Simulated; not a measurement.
### Electron–phonon scattering in Au-Pt-Au stack of (111) layers

The cell holds 3 atoms: 2 Au and 1 Pt. Cell: a = 2.747 Å, b = 2.747 Å, c = 32.853 Å, α = 90.0°, β = 90.0°, γ = 120.0°. Vacuum lies along c.

| Item | Value |
| --- | --- |
| method | DFT PBEsol, scalar-relativistic, plane waves, PAW |
| program | unnamed code |
| settings of one run | cutoff 420 eV, 18×18×1 k-mesh, Methfessel-Paxton occupations, smearing width 0.2 eV, 24×24×1 scattering mesh, 6×6×1 q-mesh |
| cost | 8 runs, 41 min in all on 4 threads of Arm Neoverse V2, shared host (the runs of this entry) |
| notes | Values taken over the cell’s volume include its vacuum. The program’s warnings: eigensolver not converged and symmetry narrowed by fft grid. No spin–orbit coupling, which matters for Au and Pt. The structure is a hand-built model. By the run’s own test, which takes the component that moves most, the resistivity at 300 K moves by 8 % between its two finest scattering meshes, so it is not converged. In the run quoted no mode is imaginary at the wavevectors of the 6×6×1 mesh; wavevectors off that mesh are interpolated. Only scattering by harmonic phonons counts; impurities, grain boundaries and thermal expansion are left out. The structure was built by hand as an ordered model, and its stability against other phases was not tested. |
| run | PBEsol, q 6×6×1, k 18×18×1, scattering 24×24×1 |
| coupling constant λ | 0.226 |
| log mean phonon energy ħω_log | 9.69 meV |
| states at the Fermi level | 0.566 states/eV/spin/cell |
| sheet resistance at 300 K | 40.2 Ω per square |
| change between its two finest scattering meshes | λ 5 %, resistivity at 300 K 8 % |
| time of that run | 31 min |

On the last rung that gave a resistivity at the base settings (q 6×6×1, k 18×18×1, scattering 24×24×1), Au-Pt-Au stack of (111) layers has λ = 0.23 and a phonon-limited sheet resistance of 40.2 Ω per square at 300 K.

[Hosts, paths, dates, database ids (printed as entryN), source tags and the programs' standing remarks are cut or masked in the printed files.]
